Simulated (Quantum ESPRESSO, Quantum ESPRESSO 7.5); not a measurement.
# 1T-PdS2, 1 layer: vacuum convergence

Wanted: the cheapest sound input for 1T-PdS2, 1 layer, from a series that sets result against time.

Program: Quantum ESPRESSO 7.5. Level of theory: plane-wave DFT, PBE, GBRV ultrasoft pseudopotentials. Results are calculated unless marked as measured.

## (1) Starting point

The cell holds 3 atoms: 2 S and 1 Pd. Its edges and angles: a = 3.550 Å, b = 3.550 Å, c = 26.178 Å, α = 90.0°, β = 90.0°, γ = 120.0°. It derives from PdS2. Vacuum lies along c.

## (2) Ground state: 24 Å of vacuum

The first run is the reference of the series.

c0.in reads:

```
&control
  prefix = 'c0'
  outdir = './out'
  pseudo_dir = './pseudo'
  calculation = 'scf'
  tprnfor = .true.
/
&system
  ibrav = 0
  nat = 3
  ntyp = 2
  ecutwfc = 40
  ecutrho = 200
  occupations = 'smearing'
  smearing = 'fd'
  degauss = 0.004
/
&electrons
  conv_thr = 1e-07
  mixing_beta = 0.4
  electron_maxstep = 120
  mixing_mode = 'local-TF'
/
ATOMIC_SPECIES
  S   32.0600  s_pbe_v1.4.uspp.F.UPF
  Pd  106.4200  pd_pbe_v1.4.uspp.F.UPF
CELL_PARAMETERS angstrom
  3.55000000000000 0.00000000000000 0.00000000000000
  -1.77500000000000 3.07439018343476 0.00000000000000
  0.00000000000000 0.00000000000000 26.17826322253916
ATOMIC_POSITIONS crystal
  S   0.666666666667 0.333333333333 0.458395574144
  Pd  0.000000000000 0.000000000000 0.500000000000
  S   0.333333333333 0.666666666667 0.541604425856
K_POINTS automatic
  12 12 1 0 0 0
```

The run is started by

```console
OMP_NUM_THREADS=1 mpirun -n 4 pw.x -nk 4 -in c0.in > c0.out
```

What it wrote:

```text
Program PWSCF v.7.5 starts
[citation notice left out]

     Parallel version (MPI & OpenMP), running on       4 processor cores
     Number of MPI processes:                 4
     Threads/MPI process:                     1

     MPI processes distributed on     1 nodes
[...]
Current dimensions of program PWSCF are:
     Max number of different atomic species (ntypx) = 10
     Max number of k-points (npk) =  40000
     Max angular momentum in pseudopotentials (lmaxx) =  4
     Message from routine setup:
     using ibrav=0 with symmetry is DISCOURAGED, use correct ibrav instead

     K-points division:     npool     =       4
     Subspace diagonalization in iterative solution of the eigenvalue problem:
     a serial algorithm will be used

     G-vector sticks info
     --------------------
     sticks:   dense  smooth     PW     G-vecs:    dense   smooth      PW
     Sum         613     499    151                91867    66097   11011

     Using Slab Decomposition

     bravais-lattice index     =            0
     lattice parameter (alat)  =       6.7085  a.u.
     unit-cell volume          =    1928.0788 (a.u.)^3
     number of atoms/cell      =            3
     number of atomic types    =            2
     number of electrons       =        28.00
     number of Kohn-Sham states=           18
     kinetic-energy cutoff     =      40.0000  Ry
     charge density cutoff     =     200.0000  Ry
     scf convergence threshold =      1.0E-07
     mixing beta               =       0.4000
     number of iterations used =            8  local-TF  mixing
     Exchange-correlation=  SLA  PW   PBX  PBC
                           (   1   4   3   4   0   0   0)

     celldm(1)=   6.708528  celldm(2)=   0.000000  celldm(3)=   0.000000
     celldm(4)=   0.000000  celldm(5)=   0.000000  celldm(6)=   0.000000

     crystal axes: (cart. coord. in units of alat)
               a(1) = (   1.000000   0.000000   0.000000 )
               a(2) = (  -0.500000   0.866025   0.000000 )
               a(3) = (   0.000000   0.000000   7.374159 )

     reciprocal axes: (cart. coord. in units 2 pi/alat)
               b(1) = (  1.000000  0.577350 -0.000000 )
               b(2) = (  0.000000  1.154701  0.000000 )
               b(3) = (  0.000000 -0.000000  0.135609 )

     PseudoPot. # 1 for S  read from file:
     ./pseudo/s_pbe_v1.4.uspp.F.UPF
     Pseudo is Ultrasoft + core correction, Zval =  6.0
     Generated by new atomic code, or converted to UPF format
     Using radial grid of  907 points,  6 beta functions with:
                l(1) =   0
                l(2) =   0
                l(3) =   1
                l(4) =   1
                l(5) =   2
                l(6) =   2
     Q(r) pseudized with  8 coefficients,  rinner =    1.300   1.300   1.300
                                                       1.300   1.300

     PseudoPot. # 2 for Pd read from file:
     ./pseudo/pd_pbe_v1.4.uspp.F.UPF
     Pseudo is Ultrasoft + core correction, Zval = 16.0
     Generated by new atomic code, or converted to UPF format
     Using radial grid of  887 points,  6 beta functions with:
                l(1) =   0
                l(2) =   0
                l(3) =   1
                l(4) =   1
                l(5) =   2
                l(6) =   2
     Q(r) pseudized with  8 coefficients,  rinner =    1.130   1.130   1.130
                                                       1.130   1.130

     atomic species   valence    mass     pseudopotential
     S                 6.00    32.06000     S ( 1.00)
     Pd               16.00   106.42000     Pd( 1.00)

     12 Sym. Ops., with inversion, found

   Cartesian axes

     site n.     atom                  positions (alat units)
         1        S      tau(   1) = (   0.5000000   0.2886751   3.3802817  )
         2        Pd     tau(   2) = (   0.0000000   0.0000000   3.6870793  )
         3        S      tau(   3) = (  -0.0000000   0.5773503   3.9938770  )

     number of k points=    19  Fermi-Dirac smearing, width (Ry)=  0.0040
                       cart. coord. in units 2pi/alat
        k(    1) = (   0.0000000   0.0000000   0.0000000), wk =   0.0138889
        k(    2) = (   0.0000000   0.0962250   0.0000000), wk =   0.0833333
        k(    3) = (   0.0000000   0.1924501   0.0000000), wk =   0.0833333
        k(    4) = (   0.0000000   0.2886751   0.0000000), wk =   0.0833333
        k(    5) = (   0.0000000   0.3849002   0.0000000), wk =   0.0833333
        k(    6) = (   0.0000000   0.4811252   0.0000000), wk =   0.0833333
        k(    7) = (   0.0000000  -0.5773503   0.0000000), wk =   0.0416667
        k(    8) = (   0.0833333   0.1443376   0.0000000), wk =   0.0833333
        k(    9) = (   0.0833333   0.2405626   0.0000000), wk =   0.1666667
        k(   10) = (   0.0833333   0.3367877   0.0000000), wk =   0.1666667
[...]
k(   19) = (   0.3333333   0.5773503   0.0000000), wk =   0.0277778

     Dense  grid:    91867 G-vectors     FFT dimensions: (  32,  32, 225)

     Smooth grid:    66097 G-vectors     FFT dimensions: (  27,  27, 200)

     Estimated max dynamical RAM per process >     146.55 MB

     Estimated total dynamical RAM >     518.91 MB

     Initial potential from superposition of free atoms

     starting charge      27.4999, renormalised to      28.0000

     negative rho (up, down):  8.222E-02 0.000E+00
     Starting wfcs are   20 randomized atomic wfcs

     total cpu time spent up to now is        2.5 secs

     per-process dynamical memory:    70.7 Mb

     Self-consistent Calculation

     iteration #  1     ecut=    40.00 Ry     beta= 0.40
     Davidson diagonalization with overlap
     ethr =  1.00E-02,  avg # of iterations =  5.9

     negative rho (up, down):  8.044E-02 0.000E+00

     total cpu time spent up to now is        5.1 secs

     total energy              =    -246.83363708 Ry
     estimated scf accuracy    <       3.44333561 Ry

     iteration #  2     ecut=    40.00 Ry     beta= 0.40
[...]
negative rho (up, down):  9.082E-02 0.000E+00

[...]
total energy              =    -246.76449826 Ry
     estimated scf accuracy    <       0.69258243 Ry

     iteration #  3     ecut=    40.00 Ry     beta= 0.40
[...]
negative rho (up, down):  9.954E-02 0.000E+00

[...]
total energy              =    -246.90059625 Ry
     estimated scf accuracy    <       0.03786630 Ry

     iteration #  4     ecut=    40.00 Ry     beta= 0.40
[...]
negative rho (up, down):  1.068E-01 0.000E+00

[...]
total energy              =    -246.91229794 Ry
     estimated scf accuracy    <       0.02453333 Ry

     iteration #  5     ecut=    40.00 Ry     beta= 0.40
[...]
negative rho (up, down):  1.064E-01 0.000E+00

[...]
total energy              =    -246.91160695 Ry
     estimated scf accuracy    <       0.00551865 Ry

     iteration #  6     ecut=    40.00 Ry     beta= 0.40
[...]
negative rho (up, down):  1.006E-01 0.000E+00

[...]
total energy              =    -246.91223713 Ry
     estimated scf accuracy    <       0.00118620 Ry

     iteration #  7     ecut=    40.00 Ry     beta= 0.40
[...]
negative rho (up, down):  9.896E-02 0.000E+00

[...]
total energy              =    -246.91240827 Ry
     estimated scf accuracy    <       0.00060658 Ry

     iteration #  8     ecut=    40.00 Ry     beta= 0.40
[...]
negative rho (up, down):  9.544E-02 0.000E+00

[...]
total energy              =    -246.91183782 Ry
     estimated scf accuracy    <       0.00100552 Ry

     iteration #  9     ecut=    40.00 Ry     beta= 0.40
[...]
negative rho (up, down):  9.121E-02 0.000E+00

[...]
total energy              =    -246.91201171 Ry
     estimated scf accuracy    <       0.00028576 Ry

     iteration # 10     ecut=    40.00 Ry     beta= 0.40
[...]
negative rho (up, down):  8.834E-02 0.000E+00

[...]
total energy              =    -246.91179981 Ry
     estimated scf accuracy    <       0.00033985 Ry

     iteration # 11     ecut=    40.00 Ry     beta= 0.40
[...]
c_bands:  1 eigenvalues not converged
[...]
negative rho (up, down):  8.622E-02 0.000E+00

[...]
total energy              =    -246.91185749 Ry
     estimated scf accuracy    <       0.00001935 Ry

     iteration # 12     ecut=    40.00 Ry     beta= 0.40
[...]
negative rho (up, down):  8.605E-02 0.000E+00

[...]
total energy              =    -246.91185981 Ry
     estimated scf accuracy    <       0.00000401 Ry

     iteration # 13     ecut=    40.00 Ry     beta= 0.40
[...]
negative rho (up, down):  8.577E-02 0.000E+00

[...]
total energy              =    -246.91185830 Ry
     estimated scf accuracy    <       0.00000334 Ry

     iteration # 14     ecut=    40.00 Ry     beta= 0.40
[...]
negative rho (up, down):  8.576E-02 0.000E+00

[...]
total energy              =    -246.91185836 Ry
     estimated scf accuracy    <       0.00000080 Ry

     iteration # 15     ecut=    40.00 Ry     beta= 0.40
[...]
negative rho (up, down):  8.575E-02 0.000E+00

[...]
End of self-consistent calculation

          k = 0.0000 0.0000 0.0000 (  8271 PWs)   bands (ev):

   -54.5444 -54.5444 -54.2993 -17.6459 -14.9626  -9.4613  -9.4613  -8.5381
    -6.7551  -6.7551  -4.0357  -3.8546  -3.5887  -3.5887  -0.5380  -0.5380
     2.2390   2.2841

          k = 0.0000 0.0962 0.0000 (  8239 PWs)   bands (ev):

   -54.5457 -54.5447 -54.2991 -17.5622 -14.9987  -9.4251  -9.4029  -8.4700
    -6.8467  -6.8066  -4.3358  -3.7088  -3.6133  -3.5738  -0.9213  -0.6385
     2.3793   2.4439

          k = 0.0000 0.1925 0.0000 (  8238 PWs)   bands (ev):

   -54.5495 -54.5456 -54.2987 -17.3210 -15.0979  -9.3154  -9.2398  -8.2823
    -7.1198  -6.9205  -4.8880  -3.7618  -3.7415  -3.3352  -1.6838  -0.8072
     2.7291   2.7943

          k = 0.0000 0.2887 0.0000 (  8228 PWs)   bands (ev):

   -54.5546 -54.5469 -54.2980 -16.9537 -15.2378  -9.1638  -9.0133  -8.0781
    -7.4635  -7.0000  -5.3219  -4.1807  -4.1419  -3.2033  -2.0773  -0.8542
     3.0013   3.3210

          k = 0.0000 0.3849 0.0000 (  8248 PWs)   bands (ev):

   -54.5597 -54.5482 -54.2974 -16.5190 -15.3938  -9.1860  -8.7996  -8.0604
    -7.3896  -6.9315  -5.5413  -4.8732  -4.7198  -3.6431  -1.7175  -0.7761
     2.9133   3.9720

          k = 0.0000 0.4811 0.0000 (  8242 PWs)   bands (ev):

   -54.5634 -54.5491 -54.2969 -16.1053 -15.5581  -9.5076  -8.6715  -7.7542
    -7.1657  -6.6468  -5.8832  -5.3636  -5.2451  -4.1666  -1.3026  -0.6773
     2.9289   4.0808

[...]
the Fermi energy is    -2.5839 ev

!    total energy              =    -246.91185845 Ry
     estimated scf accuracy    <          7.2E-09 Ry
     smearing contrib. (-TS)   =      -0.00000073 Ry
     internal energy E=F+TS    =    -246.91185772 Ry

     The total energy is F=E-TS. E is the sum of the following terms:
     one-electron contribution =   -1710.28937032 Ry
     hartree contribution      =     857.38499110 Ry
     xc contribution           =     -48.24948760 Ry
     ewald contribution        =     654.24200909 Ry

     convergence has been achieved in  15 iterations

     negative rho (up, down):  8.575E-02 0.000E+00

     Forces acting on atoms (cartesian axes, Ry/au):

     atom    1 type  1   force =    -0.00000000   -0.00000000   -0.07260622
     atom    2 type  2   force =     0.00000000    0.00000000    0.00000000
     atom    3 type  1   force =    -0.00000000   -0.00000000    0.07260622

     Total force =     0.102681     Total SCF correction =     0.000082

[...]
=------------------------------------------------------------------------------=
   JOB DONE.
=------------------------------------------------------------------------------=
```

Run time: 41 s. Hardware: 4 MPI ranks of Intel Xeon Platinum 8259CL at 2.50GHz (Skylake/Cascade Lake), shared host; peak memory 0.71 GiB.

This step gave:

```
free energy                          : -3359.4070 eV
Fermi energy                         : -2.584 eV
valence top, on the run's zero       : -3.153 eV
conduction bottom, on the run's zero : -2.077 eV
gap by band count                    : 1.075 eV
```

The program's own clock; routines nest. Time by routine:

```tsv
routine	wall time (s)	calls
PWSCF	40.72	1
electrons	37.7	1
c_bands	19.3	15
cegterg	16.73	75
h_psi	14.03	619
fftw	12.62	9022
vloc_psi	12.34	619
mix_rho	7.54	15
sum_band	6.33	15
ffts	3.84	1753
newd	3.24	16
init_run	2.29	1
v_of_rho	1.37	16
calbec	1.14	714
```

The run needed 15 iterations to bring the estimated error under 1e-07 Ry; the largest force on any atom, held or free, is 1.87 eV/Å, so this geometry is far from relaxed and its levels are not those of the real material.

## (3) Electrostatic potential

plot_num = 11 writes the bare and Hartree potential. It leaves out exchange and correlation, which fade slowly, so it flattens close to the surface.

c0.pot.in reads:

```
&inputpp
  prefix = 'c0'
  outdir = './out'
  filplot = 'c0.pot.dat'
  plot_num = 11
/
```

The run is started by

```console
OMP_NUM_THREADS=1 mpirun -n 4 pp.x -in c0.pot.in > c0.pot.out
```

What it wrote:

```text
[banner, memory and clock lines left out]
Program POST-PROC v.7.5 starts

          URL

     ./out/c0.save/

     IMPORTANT: XC functional enforced from input :
     Exchange-correlation= PBE
                           (   1   4   3   4   0   0   0)
     Any further DFT definition will be discarded
     Please, verify this is what you really want

     negative rho (up, down):  8.575E-02 0.000E+00

     Calling punch_plot, plot_num =  11
     Writing data to file  c0.pot.dat
     Message from routine chdens:
     namelist plot not found or invalid, exiting
```

Run time: 1.6 s. Hardware: 4 MPI ranks; peak memory 0.11 GiB.

Read from the output:

```
potential in the middle of the vacuum, over the valence top : 6.073 eV
```

Electrostatic potential energy of an electron; zero at the highest filled level of the SCF mesh. The potential energy, planar mean by z:

```tsv
z (Å)	potential energy, planar mean (eV)
0	6.07
1	6.07
2	6.07
3	6.07
4	6.07
5	6.07
6	6.07
7	6.07
8	6.07
9	6.07
10	5.98
11	4.11
12	-10.9
13	-7.86
14	-11.2
15	2.73
16	5.91
17	6.06
18	6.07
19	6.07
20	6.07
21	6.07
22	6.07
23	6.07
24	6.07
25	6.07
26	6.07
```

Inside the slab this potential holds the local part of the pseudopotentials, which can be repulsive at the nuclei; only its value in the vacuum has a meaning of its own.

## (4) SCF with pw.x: 18 Å of vacuum

c2.in, as its differences from the input of step 2:

```diff
@@ -1,3 +1,3 @@
 &control
-  prefix = 'c0'
+  prefix = 'c2'
   outdir = './out'
@@ -29,7 +29,7 @@
   -1.77500000000000 3.07439018343476 0.00000000000000
-  0.00000000000000 0.00000000000000 26.17826322253916
+  0.00000000000000 0.00000000000000 20.17826322253916
 ATOMIC_POSITIONS crystal
-  S   0.666666666667 0.333333333333 0.458395574144
+  S   0.666666666667 0.333333333333 0.446024511661
   Pd  0.000000000000 0.000000000000 0.500000000000
-  S   0.333333333333 0.666666666667 0.541604425856
+  S   0.333333333333 0.666666666667 0.553975488339
 K_POINTS automatic
```

The run is started by

```console
OMP_NUM_THREADS=1 mpirun -n 4 pw.x -nk 4 -in c2.in > c2.out
```

What it wrote:

```text
[banner, memory and clock lines left out]
Program PWSCF v.7.5 starts
[...]
Message from routine setup:
[...]
number of electrons       =        28.00
     number of Kohn-Sham states=           18
     kinetic-energy cutoff     =      40.0000  Ry
     charge density cutoff     =     200.0000  Ry
[...]
number of k points=    19  Fermi-Dirac smearing, width (Ry)=  0.0040
[...]
Dense  grid:    70743 G-vectors     FFT dimensions: (  32,  32, 180)
[...]
negative rho (up, down):  8.080E-02 0.000E+00
     Starting wfcs are   20 randomized atomic wfcs
[...]
negative rho (up, down):  7.901E-02 0.000E+00
[...]
estimated scf accuracy    <       3.45009160 Ry
[...]
negative rho (up, down):  8.998E-02 0.000E+00
[...]
estimated scf accuracy    <       0.69625939 Ry
[...]
negative rho (up, down):  9.952E-02 0.000E+00
[...]
estimated scf accuracy    <       0.03736391 Ry
[...]
negative rho (up, down):  1.072E-01 0.000E+00
[...]
estimated scf accuracy    <       0.02639661 Ry
[...]
negative rho (up, down):  1.066E-01 0.000E+00
[...]
estimated scf accuracy    <       0.00568267 Ry
[...]
negative rho (up, down):  1.000E-01 0.000E+00
[...]
estimated scf accuracy    <       0.00119498 Ry
[...]
negative rho (up, down):  9.785E-02 0.000E+00
[...]
estimated scf accuracy    <       0.00052152 Ry
[...]
negative rho (up, down):  9.263E-02 0.000E+00
[...]
estimated scf accuracy    <       0.00087559 Ry
[...]
negative rho (up, down):  8.759E-02 0.000E+00
[...]
estimated scf accuracy    <       0.00015465 Ry
[...]
negative rho (up, down):  8.594E-02 0.000E+00
[...]
estimated scf accuracy    <       0.00021659 Ry
[...]
negative rho (up, down):  8.545E-02 0.000E+00
[...]
estimated scf accuracy    <       0.00000865 Ry
[...]
negative rho (up, down):  8.547E-02 0.000E+00
[...]
estimated scf accuracy    <       0.00000080 Ry
[...]
negative rho (up, down):  8.547E-02 0.000E+00
[...]
estimated scf accuracy    <       0.00000031 Ry
[...]
negative rho (up, down):  8.546E-02 0.000E+00
[...]
the Fermi energy is    -1.7154 ev
!    total energy              =    -246.91186361 Ry
     estimated scf accuracy    <       0.00000003 Ry
     smearing contrib. (-TS)   =      -0.00000073 Ry
     internal energy E=F+TS    =    -246.91186288 Ry
[...]
one-electron contribution =   -1239.90693686 Ry
     hartree contribution      =     623.08549186 Ry
     xc contribution           =     -48.24931798 Ry
     ewald contribution        =     418.15890009 Ry
     convergence has been achieved in  14 iterations
     negative rho (up, down):  8.546E-02 0.000E+00
[...]
Total force =     0.102795     Total SCF correction =     0.000298
[...]
```

Wall time 31 s (4 MPI ranks); peak memory 0.6 GiB.

This step gave:

* Fermi energy: -1.715 eV
* valence top, on the run's zero: -2.284 eV
* conduction bottom, on the run's zero: -1.209 eV
* gap by band count: 1.076 eV

The program's own clock; routines nest. Time by routine:

```tsv
routine	wall time (s)	calls
PWSCF	30.17	1
electrons	26.92	1
c_bands	13.85	14
cegterg	11.79	70
h_psi	10.27	492
fftw	9.51	8158
vloc_psi	9.18	492
mix_rho	5.06	14
sum_band	4.71	14
ffts	3.01	1592
init_run	2.68	1
newd	2.36	15
fft	1.12	204
hinit0	1.1	1
```

## (5) Electrostatic potential

c2.pot.in reads:

```
&inputpp
  prefix = 'c2'
  outdir = './out'
  filplot = 'c2.pot.dat'
  plot_num = 11
/
```

The run is started by

```console
OMP_NUM_THREADS=1 mpirun -n 4 pp.x -in c2.pot.in > c2.pot.out
```

It took 1.6 s on 4 MPI ranks; peak memory 0.11 GiB; 5.8 s of CPU time.

Counted from each run's own zero (the valence top), the vacuum level differs from the first run's by +0 meV.

(Continued in part 2 of 2.)

[Logs are printed without paths, hosts, clocks, repeated set-up lines and the standing remarks that a program may print on its own settings, such as how far it seeks lower states.]

[Hosts, paths, dates, database ids (printed as entryN), source tags and the programs' standing remarks are cut or masked in the printed files.]

[Maps of the electrostatic potential energy from the unnamed code leave out the sawtooth potential of an applied field or a dipole correction, so their vacuum need not be flat; planar profiles and work functions include it.]
